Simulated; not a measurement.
**Rh-Re-Re-Rh stack of (100) layers: Migdal–Eliashberg transition temperature**

Wanted: λ, ω_log and Tc of Rh-Re-Re-Rh stack of (100) layers. The cell shown first is a relaxed one, from steps not shown here.

Calculated with an electronic-structure code; DFT PBE, scalar-relativistic, plane waves, PAW; PAW set soft_1.

## Step 1: The cell after earlier relaxation steps

The cell holds 4 atoms: 2 Rh and 2 Re. Cell: a = 2.722 Å, b = 2.722 Å, c = 35.467 Å, α = 90.0°, β = 90.0°, γ = 90.0°. Vacuum lies along c.

## Step 2: Electron–phonon run: q 3×3×1, k 9×9×1, scattering 12×12×1

The run that gives the couplings also evaluates McMillan's and Allen and Dynes's formulas and, where asked, the Eliashberg equations, over a range of μ*.

File input.yaml:

```yaml
crystal:
  lattice:
    - [2.7216631086, 0.0, 0.0]
    - [0.0, 2.7216631086, 0.0]
    - [0.0, 0.0, 35.466521122]
  atoms:
    - { symbol: Rh, position: [0.0, 0.0, 0.1578193253] }
    - { symbol: Re, position: [0.5, 0.5, 0.2077812341] }
    - { symbol: Re, position: [0.0, 0.0, 0.2668427061] }
    - { symbol: Rh, position: [0.5, 0.5, 0.3168046149] }
  periodic: [true, true, false]
kpoints:
  mp_grid: { grid: [9, 9, 1] }
hamiltonian:
  xc: pbe
  pseudopotentials: { kind: paw, paw: { folder: soft_1 } }
scf:
  occupations: { method: methfessel_paxton, width: 0.2 }
output:
  eigenvalues: true
phonons:
  method: dfpt
  qmesh: [3, 3, 1]
  temperatures: { t_max: 1000, t_step: 50 }
  qpath:
    path: [[0.0, 0.0, 0.0], [0.0, 0.5, 0.0], [0.5, 0.5, 0.0], [0.0, 0.0, 0.0]]
    npoints: 10
  electrical_resistivity:
    mesh: [12, 12, 1]
    temperatures: [20.0, 50.0, 77.0, 100.0, 150.0, 200.0, 300.0, 400.0, 600.0, 800.0]
  superconductivity: { mesh: [12, 12, 1] }
```

On the command line:

```console
> dft run input.yaml --threads 4 --pin off --max-ram 12288MiB --backend cpu --events-out ev --progress --plain --runs-dir out
```

Numbers of over 12 decimals in the logs are rounded to 6 here.

The log of the run:

```text
Warning: crystal.symmetry: narrowed to the stabiliser of the run's FFT grids — unitary ops 16 → 8. A phonons.method: dfpt run fills in the rows of the dynamical matrix that it does not solve by its symmetry operations, which is exact only for operations that map its FFT grids onto themselves: filled in by any other, the frequencies could depend on the order in which like atoms are typed, or, by more than the grids' own error, on where the crystal sits among the grids' points. Excluded: 8 operations. The run can therefore solve more perturbations, solve them on more k-points, or both, and cost more. [rest of the remark cut]
Engine: dft, aarch64-unknown-linux-gnu
Pseudopotentials: kind: paw
Pseudopotential: Rh, paw, valence charge 17, recommended cutoff 420 eV (normal), soft_1/Rh.paw
Pseudopotential: Re, paw, valence charge 15, recommended cutoff 420 eV (normal), soft_1/Re.paw
Functional definition: PBE
  parameter kappa = 0.804
  parameter beta = 0.066725
  exchange = pbe_x(kappa = kappa, mu = beta*pi^2/3)
  correlation = pbe_c(beta = beta)
Crystal: 4 atoms, lattice volume = 262.716 Å³
Basis set: ecut = 420 eV, 5251 PW (Γ), exchange–correlation on 40×40×480 points (8 copies of the dense FFT grid, shifted against one another)
Bands: 39, of which v1, the nominal top of the filled ones, is band 32 counted from 1 (31 counted from 0)
Symmetry: 16 space group operations
k-points: 15 of 81 (irreducible under 8 space group operations)
Non-local potential: Rh, projectors of the file, l = 0: 3, l = 1: 2, l = 2: 2, l = 3: 1
Non-local potential: Re, projectors of the file, l = 0: 3, l = 1: 2, l = 2: 2, l = 3: 1
PAW form: soft (Blöchl's): semilocal exchange-correlation on the pseudo side does not see the compensation charge
PAW one-centre angular grid: Rh, 590 points (default); XC on 64 Gauss nodes
PAW one-centre angular grid: Re, 590 points (default); XC on 64 Gauss nodes
Initial density: superposition of atomic densities (neutral atoms: chi_scale 0, normalization atom)
Initial wavefunctions: pseudopotential atomic-orbital guess
Functional: x = pbe(κ = 0.804, μ = 0.219515), c = pbe(β = 0.066725)
SCF iter   1: F=—  HF=-34545.751363 eV  |F-HF|=—  |Δ(HF+E_count)|=         —  Δρ=5.87e-2  dr2=3.93e1  ethr=3.10e-3  ⟨swp⟩=15.3  Hψ=4363  notcnv=0
preconditioner: auto → LDOS  [metal: Δε(μ)=0.071 eV  Ē_g=5.432 eV  σ=0.200 eV  W_gap=0.29  n_scr=24 (ndim 8)  ℏωp=13.0 eV  f_vac=0.727  D(μ)=5.05/eV (n_scr^D=20)  β→1.0]
SCF iter   2: F=—  HF=-34545.121040 eV  |F-HF|=—  |Δ(HF+E_count)|=   6.30e-1  S|Δr|=    0.00e0  Δρ=4.54e-2  dr2=8.68e0  ethr=3.10e-3  ⟨swp⟩=4.5  Hψ=1878  notcnv=0  defer=10
SCF iter   3: F=—  HF=-34543.003546 eV  |F-HF|=—  |Δ(HF+E_count)|=    2.12e0  S|Δr|=    0.00e0  Δρ=7.52e-3  dr2=1.74e-1  ethr=3.10e-3  ⟨swp⟩=3.5  Hψ=1588  notcnv=0  defer=9
SCF iter   4: F=—  HF=-34543.008527 eV  |F-HF|=—  |Δ(HF+E_count)|=   4.98e-3  S|Δr|=    0.00e0  Δρ=2.10e-3  dr2=2.77e-2  ethr=2.72e-4  ⟨swp⟩=3.1  Hψ=1367  notcnv=0  defer=9
SCF iter   5: F=—  HF=-34543.009120 eV  |F-HF|=—  |Δ(HF+E_count)|=   5.93e-4  S|Δr|=    0.00e0  Δρ=7.65e-4  dr2=3.58e-3  ethr=4.32e-5  ⟨swp⟩=3.6  Hψ=1156  notcnv=0  defer=9
SCF iter   6: F=—  HF=-34543.009608 eV  |F-HF|=—  |Δ(HF+E_count)|=   4.88e-4  S|Δr|=    0.00e0  Δρ=2.49e-4  dr2=4.81e-4  ethr=5.60e-6  ⟨swp⟩=3.8  Hψ=1344  notcnv=0  defer=9
SCF iter   7: F=—  HF=-34543.009566 eV  |F-HF|=—  |Δ(HF+E_count)|=   4.15e-5  S|Δr|=    0.00e0  Δρ=1.30e-4  dr2=5.18e-5  ethr=7.52e-7  ⟨swp⟩=3.5  Hψ=1182  notcnv=0  defer=9
SCF iter   8: F=—  HF=-34543.009586 eV  |F-HF|=—  |Δ(HF+E_count)|=   2.00e-5  S|Δr|=    0.00e0  Δρ=2.74e-5  dr2=3.11e-6  ethr=8.10e-8  ⟨swp⟩=3.7  Hψ=1329  notcnv=0  defer=9
SCF iter   9: F=—  HF=-34543.009748 eV  |F-HF|=—  |Δ(HF+E_count)|=   1.62e-4  S|Δr|=    0.00e0  Δρ=8.24e-6  dr2=1.71e-7  ethr=4.87e-9  ⟨swp⟩=3.2  Hψ=1187  notcnv=0  defer=9
SCF iter  10: F=—  HF=-34543.009749 eV  |F-HF|=—  |Δ(HF+E_count)|=   4.62e-7  S|Δr|=    0.00e0  Δρ=1.51e-6  dr2=3.74e-9  ethr=2.68e-10  ⟨swp⟩=3.8  Hψ=1428  notcnv=0  defer=9
[...]
SCF 1 converged in 13 iterations: F = -34543.009749 eV  dr2 = 2.92e-12
  greatest PAW one-centre occupation: 1.000 electrons in one spin orbital (limit 2), on the Rh atom at site 3 (counted from 0), in its partial waves of l = 0
phonons: the bands overlap, so this run is a metal and interpolates without the dipole-dipole term. If the crystal is really an insulator or semiconductor, its LO-TO splitting is missing
NSCF: frozen V_eff on 15 k-points
NSCF: frozen V_eff on 25 k-points
DFPT response loops at q = (0, 0, 0) (fractional): preconditioner auto → none (partly filled bands, converged f_vac=0.732); β = 0.50; Broyden in place of MSR1
NSCF: frozen V_eff on 90 k-points
DFPT response loops at q = (0, 0.333333, 0) (fractional): mixed as the last ones told, above
NSCF: frozen V_eff on 162 k-points
DFPT response loops at q = (0.333333, 0.333333, 0) (fractional): mixed as the last ones told, above
k-points: 15 of 81
[...]
SCF iter   4: F=—  HF=-34543.008527 eV  |F-HF|=—  |Δ(HF+E_count)|=   4.98e-3  S|Δr|=    0.00e0  Δρ=2.10e-3  dr2=2.77e-2  ethr=2.72e-4  ⟨swp⟩=3.1  Hψ=1367  notcnv=0  defer=9
SCF iter   5: F=—  HF=-34543.009120 eV  |F-HF|=—  |Δ(HF+E_count)|=   5.93e-4  S|Δr|=    0.00e0  Δρ=7.65e-4  dr2=3.58e-3  ethr=4.32e-5  ⟨swp⟩=3.6  Hψ=1156  notcnv=0  defer=9
SCF iter   6: F=—  HF=-34543.009608 eV  |F-HF|=—  |Δ(HF+E_count)|=   4.88e-4  S|Δr|=    0.00e0  Δρ=2.49e-4  dr2=4.81e-4  ethr=5.60e-6  ⟨swp⟩=3.8  Hψ=1344  notcnv=0  defer=9
SCF iter   7: F=—  HF=-34543.009566 eV  |F-HF|=—  |Δ(HF+E_count)|=   4.15e-5  S|Δr|=    0.00e0  Δρ=1.30e-4  dr2=5.18e-5  ethr=7.52e-7  ⟨swp⟩=3.5  Hψ=1182  notcnv=0  defer=9
SCF iter   8: F=—  HF=-34543.009586 eV  |F-HF|=—  |Δ(HF+E_count)|=   2.00e-5  S|Δr|=    0.00e0  Δρ=2.74e-5  dr2=3.11e-6  ethr=8.10e-8  ⟨swp⟩=3.7  Hψ=1329  notcnv=0  defer=9
SCF iter   9: F=—  HF=-34543.009748 eV  |F-HF|=—  |Δ(HF+E_count)|=   1.62e-4  S|Δr|=    0.00e0  Δρ=8.24e-6  dr2=1.71e-7  ethr=4.87e-9  ⟨swp⟩=3.2  Hψ=1187  notcnv=0  defer=9
SCF iter  10: F=—  HF=-34543.009749 eV  |F-HF|=—  |Δ(HF+E_count)|=   4.62e-7  S|Δr|=    0.00e0  Δρ=1.51e-6  dr2=3.74e-9  ethr=2.68e-10  ⟨swp⟩=3.8  Hψ=1428  notcnv=0  defer=9
SCF iter  11: F=—  HF=-34543.009749 eV  |F-HF|=—  |Δ(HF+E_count)|=   4.87e-8  S|Δr|=    0.00e0  Δρ=4.96e-7  dr2=5.32e-10  ethr=5.85e-12  ⟨swp⟩=4.3  Hψ=1555  notcnv=0  defer=9
SCF iter  12: F=—  HF=-34543.009749 eV  |F-HF|=—  |Δ(HF+E_count)|=   4.75e-9  S|Δr|=    0.00e0  Δρ=9.80e-8  dr2=4.29e-11  ethr=1.00e-12  ⟨swp⟩=4.0  Hψ=1406  notcnv=0  defer=9
[...]
mesh force constants: q→R imaginary residual 0.00e0; ASR residual 2.197e-5 → 0.000e0 eV/Å²; symmetrization residual 5.329e-15 eV/Å²
  interpolated dispersion: 31 rows × 12 modes
  density of states and harmonic sums: on the 24×24×1 q-mesh, interpolated from the force constants of a 3×3×1 supercell (no non-analytic term)
  largest difference from the sums on the solved wave vectors: F 7.91e-2 eV, S 1.07e-4 and C_V 2.83e-5 eV/K
  zero-point energy: 0.115314 eV/cell   skipped modes (ω ≤ 0): 3   left out of the sums: 4.34e-4 of the cell's modes: C_V's classical limit lies that fraction below 3 k_B per atom; for a crystal, a wire or a layer, F and S can be off by more, and a phonons.interpolated_qmesh denser along its periods is the remedy for the sampling
--- Electrical resistivity: potentials and phonons of a 3×3×1 supercell ---
  scattering by harmonic phonons alone, with no dipole-dipole term; scattering by other electrons, impurities, surfaces and spin disorder is left out, and so is spin–orbit coupling
  the resistivity is that of a variational response, whose dependence on the energy is improved iteratively
  tensors lie in the sheet's plane, the Hall coefficient along its normal; that, the resistivity and the plasma energy are of the whole cell, vacuum included; the cell is 35.467 Å high
  at the Fermi level of each mesh (of a tensor half of its trace):
           mesh   spin    states/(eV spin)  plasma energy (eV)         λ      λ_tr    ħω_log (meV)
        12×12×1                     2.2815              3.7071    0.6728    0.6952          15.556
          6×6×1                     1.2539              2.4842    0.3210    0.3219          15.309
          3×3×1                     1.1415              3.8327    0.2886    0.3041          15.391
  resistivity on the deck's mesh, µΩ·cm:
     T (K)       trace/2  mesh converged            xx            yy            zz    lowest order   relaxation time
     20.00     6.4396e-2              no     6.4396e-2     6.4395e-2      0.0000e0       1.4152e-1         7.8654e-2
     50.00      2.3448e0              no      2.3448e0      2.3448e0      0.0000e0        3.6511e0          2.4166e0
     77.00      7.0640e0              no      7.0640e0      7.0640e0      0.0000e0        9.4217e0          7.0912e0
    100.00      1.1745e1              no      1.1745e1      1.1745e1      0.0000e0        1.4757e1          1.1716e1
    150.00      2.1925e1              no      2.1925e1      2.1925e1      0.0000e0        2.6279e1          2.1799e1
    200.00      3.1713e1              no      3.1713e1      3.1713e1      0.0000e0        3.7507e1          3.1497e1
    300.00      5.0577e1              no      5.0577e1      5.0577e1      0.0000e0        5.9439e1          5.0154e1
    400.00      6.8857e1              no      6.8857e1      6.8857e1      0.0000e0        8.0950e1          6.8171e1
    600.00      1.0423e2              no      1.0423e2      1.0423e2      0.0000e0        1.2312e2          1.0293e2
    800.00      1.3886e2              no      1.3886e2      1.3886e2      0.0000e0        1.6476e2          1.3690e2
  sheet resistance at 20 K: 0.1816 Ω
  mean free path at 20 K (of a tensor half of its trace): 4612 nm by what each carries, 2839 by the Fermi surface alone
  sheet resistance at 50 K: 6.611 Ω
  mean free path at 50 K (of a tensor half of its trace): 130 nm by what each carries, 78.0 by the Fermi surface alone
  sheet resistance at 77 K: 19.92 Ω
  mean free path at 77 K (of a tensor half of its trace): 40.2 nm by what each carries, 25.9 by the Fermi surface alone
  sheet resistance at 100 K: 33.11 Ω
  mean free path at 100 K (of a tensor half of its trace): 23.1 nm by what each carries, 15.6 by the Fermi surface alone
  sheet resistance at 150 K: 61.82 Ω
  mean free path at 150 K (of a tensor half of its trace): 11.9 nm by what each carries, 8.34 by the Fermi surface alone
  sheet resistance at 200 K: 89.42 Ω
  mean free path at 200 K (of a tensor half of its trace): 8.12 nm by what each carries, 5.77 by the Fermi surface alone
  sheet resistance at 300 K: 142.6 Ω
  mean free path at 300 K (of a tensor half of its trace): 5.13 nm by what each carries, 3.61 by the Fermi surface alone
  sheet resistance at 400 K: 194.1 Ω
  mean free path at 400 K (of a tensor half of its trace): 3.83 nm by what each carries, 2.66 by the Fermi surface alone
  sheet resistance at 600 K: 293.9 Ω
  mean free path at 600 K (of a tensor half of its trace): 2.62 nm by what each carries, 1.75 by the Fermi surface alone
  sheet resistance at 800 K: 391.5 Ω
  mean free path at 800 K (of a tensor half of its trace): 2.02 nm by what each carries, 1.32 by the Fermi surface alone
  the resistivity times a path that all electrons share, by the Fermi surface of the deck's mesh alone (half of the trace): 1.828e-15 Ω·m²
  not converged in the mesh (λ; λ_tr; the resistivity at 20 K by 3.09 %; the resistivity at 50 K by 6.20 %; the resistivity at 77 K by 9.46 %; the resistivity at 100 K by 11.07 %; the resistivity at 150 K by 12.98 %; the resistivity at 200 K by 14.33 %; the resistivity at 300 K by 18.13 %; the resistivity at 400 K by 23.29 %; the resistivity at 600 K by 33.37 %; the resistivity at 800 K by 40.44 %): between neighbour [...]
  vibrations of 9 cells: unjudged by the run; compare a larger repeat
  the changes of the potential over all sites missed a rigid shift's by 0.34 % (the site terms' by 0.01 %)
--- Superconductivity: potentials and phonons of a 3×3×1 supercell ---
           mesh         λ    ħω_log (meV)  μ* declared at (meV)
        12×12×1    0.6728          15.556               17.563
          6×6×1    0.3210          15.309               17.207
          3×3×1    0.2886          15.391               17.666
  λ by the species' shares of the modes' patterns: Rh 0.2290, Re 0.4437
  with the Fermi level up to 28.6 meV (the hardest mode) off, states and modes as they are: density of states 2.2740 to 2.3530 /eV of one spin and cell, λ 0.6714 to 0.6909
  transition temperature on the deck's mesh (K), isotropic and anisotropic, restricted to the Fermi surface (FSR) and over the full bandwidth (FBW), and the last with the density of states resolved in a narrower window:
        μ*   McMillan   Allen–Dynes      iso. FSR      iso. FBW    aniso. FSR    aniso. FBW  narrow window
      0.08      6.710         6.959         6.629         6.703         7.663         7.718          7.722
      0.10      5.684         5.876         5.483         5.541         6.541         6.583          6.587
      0.12      4.725         4.871         4.448         4.493         5.518         5.550          5.553
      0.13      4.274         4.401         3.973         4.013         5.044         5.073          5.075
      0.14      3.843         3.952         3.528         3.563         4.597         4.622          4.623
      0.16      3.044         3.124         2.727         2.754         3.779         3.798          3.797
      0.20      1.725         1.764         1.478         1.495         2.446         2.459          2.455
  isotope coefficients −∂ln Tc/∂ln M under μ* = 0.13, the force constants as they are, of the isotropic transitions restricted to the Fermi surface and over the full bandwidth: Rh 0.068 and 0.069, Re 0.334 and 0.338
  gaps at the Fermi level over the full bandwidth under μ* = 0.1, 1.646 K: 0.307 to 1.437 meV
  gaps at the Fermi level over the full bandwidth under μ* = 0.13, 1.268 K: 0.161 to 1.118 meV
  gaps at the Fermi level over the full bandwidth under μ* = 0.16, 0.949 K: 0.058 to 0.847 meV
  not converged in the mesh (λ, the transition temperature): between neighbouring meshes, the two finest first, λ moves by 52.29 % and 10.09 % and the anisotropic transition temperature over the full bandwidth at μ* = 0.13 by 96.89 % and 32.30 %; converged means that the two finest part by at most 2.00 % and 5.00 %
  vibrations of 9 cells: unjudged by the run; compare a larger repeat
  the changes of the potential over all sites missed a rigid shift's by 0.34 % (the site terms' by 0.01 %)
[key lines of the parts left out:]
SCF converged after 13 iterations
Free energy (F): -34543.009749 eV
Fermi energy:    -4.650729 eV
```

It took 9.6 min on 4 threads of Arm Neoverse V2, shared host; peak memory 3.8 GiB; 37 min of CPU time.

This step gave:

```
metallic on mesh                                                               : yes
gap on the k-mesh                                                              : 0 eV
zero point energy                                                              : 0.1153 eV/cell
share of imaginary modes in the plain interpolation between solved wavevectors : 0
highest frequency, solved or plainly interpolated                              : 231 cm⁻¹
cell height                                                                    : 35.47 Å
sheet resistance 300K                                                          : 142.6 Ω/square, mean in the plane
resistivity at 300 K                                                           : 50.58 μΩ cm, mean of the axes, of the whole cell with its vacuum
coupling constant λ                                                            : 0.6728
density of states at the Fermi level                                           : 2.282 states/eV a spin and cell
log mean phonon energy ħω_log                                                  : 15.56 meV
transport coupling constant λ_tr                                               : 0.6952, 0.6952, 0 (xx, yy, zz)
Drude plasma energy                                                            : 3.707, 3.707, 0 eV (xx, yy, zz), of the whole cell with its vacuum
second-moment phonon energy ħω₂                                                : 17.56 meV
```

Transition temperatures:

```tsv
μ*	McMillan Tc (K)	Allen–Dynes Tc (K)	isotropic Fermi-surface Tc (K)	isotropic full bandwidth Tc (K)	anisotropic Fermi-surface Tc (K)	anisotropic full bandwidth Tc (K)	anisotropic narrow window Tc (K)
0.08	6.71	6.96	6.63	6.7	7.66	7.72	7.72
0.1	5.68	5.88	5.48	5.54	6.54	6.58	6.59
0.12	4.73	4.87	4.45	4.49	5.52	5.55	5.55
0.13	4.27	4.4	3.97	4.01	5.04	5.07	5.07
0.14	3.84	3.95	3.53	3.56	4.6	4.62	4.62
0.16	3.04	3.12	2.73	2.75	3.78	3.8	3.8
0.2	1.73	1.76	1.48	1.5	2.45	2.46	2.46
```

[end of part 1 of 2]

[Logs are printed without paths, hosts, clocks, repeated set-up lines and the standing remarks that a program may print on its own settings, such as how far it seeks lower states.]

[Hosts, paths, dates, database ids (printed as entryN), source tags and the programs' standing remarks are cut or masked in the printed files.]
